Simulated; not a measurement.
# Simulated STM of Nb(100)-(2x1)-P, hollow site, part 3 of 3

Aim: Tersoff-Hamann images and vacuum spectra of Nb(100)-(2x1)-P, hollow site.

Plane-wave DFT, PBE-D3(BJ), built-in PAW (the session's first sound run).

So far, work function, upper face (eV): step 2 (relaxing the slab) 4.43; step 3 (band densities for the images) 4.45.

**4. A changed input**

Level of this step: plane-wave DFT, PBE-D3(BJ), built-in PAW; Tersoff-Hamann images.

A run with a changed input: it repeats the earlier run that gave the images with kpoints.mp_grid.grid from [10, 18, 1] to [3, 5, 1]; its output block differs too.

input.yaml

```yaml
crystal:
  lattice:
    - [6.6, 0.0, 0.0]
    - [0.0, 3.3, 0.0]
    - [0.0, 0.0, 25.0808321985]
  atoms:
    - { symbol: Nb, position: [0.0, 0.0, 0.3389042251] }
    - { symbol: Nb, position: [0.5, 0.0, 0.3389042251] }
    - { symbol: Nb, position: [0.25, 0.5, 0.4046915158] }
    - { symbol: Nb, position: [0.75, 0.5, 0.4046915158] }
    - { symbol: Nb, position: [-0.0012465113, 0.0, 0.4693652131] }
    - { symbol: Nb, position: [0.5012465113, 0.0, 0.4693652131] }
    - { symbol: Nb, position: [0.25, 0.5, 0.5328184949] }
    - { symbol: Nb, position: [0.75, 0.5, 0.5364837804] }
    - { symbol: Nb, position: [-0.0001819054, 0.0, 0.5989104252] }
    - { symbol: Nb, position: [0.5001819054, 0.0, 0.5989104252] }
    - { symbol: P, position: [0.25, 0.5, 0.6374032669] }
kpoints:
  mp_grid: { grid: [3, 5, 1] }
hamiltonian:
  xc: pbe
  dispersion: d3bj
scf:
  occupations: { method: fermi_dirac, width: 0.05 }
  convergence: { dr2_threshold: 1.0e-09 }
  n_extra_bands: 23
efield:
  axis: 3
  dipole_correction: true
  ramp_position: 0.97
  ramp_width: 0.06
output:
  band_densities: [{ e_range: [-1.0, 0] }, { e_range: [0, 1.0] }]
  write_potential: true
  write_density: true
  volumetric_format: npy
```

Run with:

```
$ dft run input.yaml --threads 4 --pin off --max-ram 6144MiB --backend cpu --events-out ev --progress --plain --runs-dir out
```

Numbers of over 12 decimals in the logs are rounded to 6 here.

The program printed:

```text
[...]
Crystal: 11 atoms, lattice volume = 546.261 Å³
Basis set: ecut = 420 eV, 10735 PW (Γ)
Bands: 91, of which v1, the nominal top of the filled ones, is band 68 counted from 1 (67 counted from 0)
Symmetry: 4 space group operations
[...]
k-points: 6 of 15
[...]
SCF iter   1: F=—  HF=-46280.998729 eV  |F-HF|=—  |Δ(HF+E_count)|=         —  Δρ=7.27e-3  dr2=5.25e0  ethr=1.77e-3  p=-0.102 e·Å  D=-3.38e-2 V/Å  ΔV_dip=0.85 eV  dr2_dipole=1.15e0  V_vac-E_F(+/−)=4.80/3.95 eV  ⟨swp⟩=9.7  Hψ=2671  notcnv=0  defer=11
[...]
SCF iter  13: F=-46280.859097 eV  HF=-46280.859097 eV  |F-HF|=3.20e-10  |Δ(HF+E_count)|=  3.64e-10  Δρ=5.87e-8  dr2=6.29e-11  ethr=1.00e-12  p=-0.089 e·Å  D=-2.95e-2 V/Å  ΔV_dip=0.74 eV  dr2_dipole=4.07e-13  V_vac-E_F(+/−)=4.44/3.70 eV  ⟨swp⟩=14.2  Hψ=1722  notcnv=0
SCF 1 converged in 13 iterations: F = -46280.859097 eV  dr2 = 6.29e-11
[...]
SCF converged after 13 iterations
Free energy (F): -46280.859097 eV
[...]
Internal energy: -46280.774552 eV  (E = F + TS)
E sigma→0 (E₀):  -46280.816825 eV
Entropy (-TS):   -0.084545 eV (-7.686 meV/atom)
Fermi energy:    3.685289 eV
Dipole field:    D = -0.029515 V/Å  (p = -0.089100 e·Å, saw-weighted, corrected)
Work function:   Φ+ = 4.4431 eV   Φ− = 3.7028 eV
[...]
--- Band table (eV; the first three rows and the last of 6) ---
  k-point 0: bands = [... 64 lower, 3.7680, 3.8600, 3.8631, 3.9062, 3.9704, 4.0153, 4.0916, 4.0955, ... 19 higher]
  k-point 1: bands = [... 64 lower, 3.2762, 3.3999, 3.6768, 3.7569, 3.8746, 3.9507, 4.0057, 4.4109, ... 19 higher]
  k-point 2: bands = [... 64 lower, 3.2559, 3.4574, 3.5902, 3.9123, 4.0156, 4.1089, 4.6043, 4.6212, ... 19 higher]
  k-point 5: bands = [... 64 lower, 3.0987, 3.2174, 3.2527, 3.3938, 3.7463, 4.0074, 4.1883, 4.4323, ... 19 higher]
--- Band densities, each state counted as filled ---
  window                                       electrons  max residual (eV)  cut levels
  e_range: [-1, 0]                             13.200000             3.3e-6           0
  e_range: [0, 1]                              12.133333             1.1e-4           0
```

Wall time 23 s (4 threads of Arm Neoverse N1, shared host); peak memory 1.3 GiB.

| quantity | this run | earlier run | difference |
| --- | --- | --- | --- |
| work function, upper face (eV) | 4.443 | 4.449 | -0.0062 |
| work function, lower face (eV) | 3.703 | 3.741 | -0.038 |
| dipole along the normal (e·Å) | -0.08910 | -0.08523 | -0.0039 |
| decay constant at -1 V (Å⁻¹) | 1.210 | 1.218 | -0.0080 |
| corrugation at -1 V, setpoint from 3 Å (Å) | 0.3475 | 0.3351 | 0.012 |
| decay constant at +1 V (Å⁻¹) | 1.053 | 1.061 | -0.0075 |
| corrugation at +1 V, setpoint from 3 Å (Å) | 0.2452 | 0.2604 | -0.015 |

What moves beyond 0.01 in its unit (for the dipole 0.5 % and 5e-5 e·Å, for corrugations under 0.1 Å a tenth of their size): dipole along the normal (-0.00387 e·Å), work function, lower face (-0.0383 eV), corrugation at +1 V, setpoint from 3 Å (-0.0152 Å) and corrugation at -1 V, setpoint from 3 Å (+0.0124 Å).

The change shows in the results, which are not taken further.

**5. A changed input**

An input spoilt on purpose, to show how the run answers: it repeats the earlier run that gave the images with scf.mixing to algorithm: broyden, beta: 1.0, ndim: 1, preconditioner: none, and scf.max_iter set to 80; its output block differs too.

Edit input.yaml of step 4 so:

```diff
@@ -18,3 +18,3 @@
 kpoints:
-  mp_grid: { grid: [3, 5, 1] }
+  mp_grid: { grid: [10, 18, 1] }
 hamiltonian:
@@ -26,2 +26,4 @@
   n_extra_bands: 23
+  mixing: { algorithm: broyden, beta: 1.0, ndim: 1, preconditioner: none }
+  max_iter: 80
 efield:
```

The program printed:

```text
scf.n_extra_bands = 23 over 68 filled bands (N_el = 135.0): the run solves 91 bands
Engine: dft, aarch64-unknown-linux-gnu
Pseudopotentials: kind: paw
Pseudopotential: Nb, paw, valence charge 13, recommended cutoff 420 eV (normal), Nb.paw
Pseudopotential: P, paw, valence charge 5, recommended cutoff 420 eV (normal), P.paw
Functional definition: PBE
  parameter kappa = 0.804
  parameter beta = 0.066725
  exchange = pbe_x(kappa = kappa, mu = beta*pi^2/3)
  correlation = pbe_c(beta = beta)
Crystal: 11 atoms, lattice volume = 546.261 Å³
Basis set: ecut = 420 eV, 10735 PW (Γ)
Bands: 91, of which v1, the nominal top of the filled ones, is band 68 counted from 1 (67 counted from 0)
Symmetry: 4 space group operations
Space group: Pmm2 (ITA 25), of the structure as read, at distance tolerance 8.2e-5 Å
k-points: 60 of 180
Non-local potential: Nb, projectors of the file, l = 0: 3, l = 1: 2, l = 2: 2, l = 3: 1
Non-local potential: P, projectors of the file, l = 0: 2, l = 1: 2, l = 2: 2
PAW form: soft (Blöchl's): semilocal exchange-correlation on the pseudo side does not see the compensation charge
PAW one-centre angular grid: Nb, 590 points (default); XC on 64 Gauss nodes
PAW one-centre angular grid: P, 110 points (default); XC on 64 Gauss nodes
Initial density: superposition of atomic densities (neutral atoms: chi_scale 0, normalization atom), corrected by the library's trained network
Initial wavefunctions: pseudopotential atomic-orbital guess
Functional: x = pbe(κ = 0.804, μ = 0.219515), c = pbe(β = 0.066725)
SCF iter   1: F=—  HF=-46280.946123 eV  |F-HF|=—  |Δ(HF+E_count)|=         —  Δρ=8.08e-3  dr2=6.45e0  ethr=1.77e-3  p=-0.102 e·Å  D=-3.38e-2 V/Å  ΔV_dip=0.85 eV  dr2_dipole=1.28e0  V_vac-E_F(+/−)=4.85/4.01 eV  ⟨swp⟩=8.9  Hψ=25416  notcnv=0  defer=213
efield: sawtooth ramp at fractional position 0.9700 (set: `efield.ramp_position`, or a place that a band, a saddle search or an elastic batch's reference lends), width 0.0600; the density the first Hamiltonian is built on has a dipole p = -0.102 e·Å; the dipole correction subtracts the counter field D = -3.38e-2 V/Å, which shifts the + side's vacuum level by +0.85 eV against the − side's; the planar-averaged density in the ramp window peaks in size at 3.4e-5 e/Å³
SCF iter   2: F=—  HF=-46780.675194 eV  |F-HF|=—  |Δ(HF+E_count)|=    5.00e2  Δρ=2.35e-1  dr2=1.79e4  ethr=1.77e-3  p=-2.881 e·Å  D=-9.54e-1 V/Å  ΔV_dip=23.93 eV  dr2_dipole=1.36e4  V_vac-E_F(+/−)=15.14/-8.80 eV  ⟨swp⟩=28.3  Hψ=101228  notcnv=0  defer=620  κ⁻¹=1.0e0(r=1)
SCF iter   3: F=—  HF=-46313.186628 eV  |F-HF|=—  |Δ(HF+E_count)|=    4.67e2  Δρ=1.18e-1  dr2=9.71e2  ethr=1.77e-3  p=0.976 e·Å  D=3.23e-1 V/Å  ΔV_dip=-8.11 eV  dr2_dipole=1.42e-2  V_vac-E_F(+/−)=0.76/8.81 eV  ⟨swp⟩=16.5  Hψ=48914  notcnv=0  defer=671  κ⁻¹=1.0e0(r=1)
SCF iter   4: F=—  HF=-52611.550015 eV  |F-HF|=—  |Δ(HF+E_count)|=    6.30e3  Δρ=7.72e-1  dr2=3.06e4  ethr=1.77e-3  p=-9.264 e·Å  D=-3.07e0 V/Å  ΔV_dip=76.97 eV  dr2_dipole=1.74e2  V_vac-E_F(+/−)=151.32/74.53 eV  ⟨swp⟩=45.9  Hψ=185469  notcnv=263  defer=862  κ⁻¹=1.0e0(r=1)
SCF iter   5: F=—  HF=-47432.342728 eV  |F-HF|=—  |Δ(HF+E_count)|=    5.18e3  Δρ=4.30e-1  dr2=1.78e4  ethr=1.77e-3  p=3.946 e·Å  D=1.31e0 V/Å  ΔV_dip=-32.79 eV  dr2_dipole=4.76e3  V_vac-E_F(+/−)=20.40/53.19 eV  ⟨swp⟩=31.0  Hψ=129781  notcnv=0  defer=1020  κ⁻¹=1.0e0(r=1)
```

Wall time 10 min (4 threads); peak memory 2.5 GiB.

Residual by cycle:

cycle, log10 residual and a bar from the least value:
```
        1        0.8 
        2        4.3 ############################
        3        3.0 ##################
        4        4.5 ##############################
        5        4.3 ############################
```

The run was cut off at its time limit.

After 5 cycles the residual stands at 17788.

The fault put into the input: mixing far too strong.

**6. Summary of results**

* work function: 4.45 eV
* filled states, sample bias -0.3 V, setpoint the mean density at 3 Å: corrugation 0.51 Å, highest over P
* filled states, sample bias -0.3 V, setpoint the mean density at 4.5 Å: corrugation 0.20 Å, highest over P
* filled states, sample bias -1 V, setpoint the mean density at 3 Å: corrugation 0.34 Å, highest over P
* filled states, sample bias -1 V, setpoint the mean density at 4.5 Å: corrugation 0.14 Å, highest 1.6 Å off the nearest upper atom (P)
* filled states, sample bias -2 V, setpoint the mean density at 3 Å: corrugation 0.31 Å, highest over P
* filled states, sample bias -2 V, setpoint the mean density at 4.5 Å: corrugation 0.11 Å, highest over P
* empty states, sample bias +0.3 V, setpoint the mean density at 3 Å: corrugation 0.44 Å, highest over P
* empty states, sample bias +0.3 V, setpoint the mean density at 4.5 Å: corrugation 0.29 Å, highest over P
* empty states, sample bias +1 V, setpoint the mean density at 3 Å: corrugation 0.26 Å, highest over P
* empty states, sample bias +1 V, setpoint the mean density at 4.5 Å: corrugation 0.11 Å, highest 1.6 Å off the nearest upper atom (Nb)
* empty states, sample bias +2 V, setpoint the mean density at 3 Å: corrugation 0.23 Å, highest over Nb
* empty states, sample bias +2 V, setpoint the mean density at 4.5 Å: corrugation 0.082 Å, highest over Nb

What this shows: The bright spots lie over P or, by bias and height, over a site between the upper atoms in the filled states and over P or, by bias and height, over a site between the upper atoms or, by bias and height, over Nb in the empty states, with corrugations from 0.082 to 0.51 Å. Between 3 and 5 Å the density falls as exp(−2κz) with κ from 1.03 to 1.25 Å⁻¹, so the current drops by a factor of 7.8 to 12 per ångström. The Tersoff-Hamann model takes an s-wave tip and leaves out forces between tip and sample. The in-plane cell was held at the value typed in, not relaxed. Spin-orbit coupling is left out.

[Logs are printed without paths, hosts, clocks, repeated set-up lines and the standing remarks that a program may print on its own settings, such as how far it seeks lower states.]

[Hosts, paths, dates, database ids (printed as entryN), source tags and the programs' standing remarks are cut or masked in the printed files.]
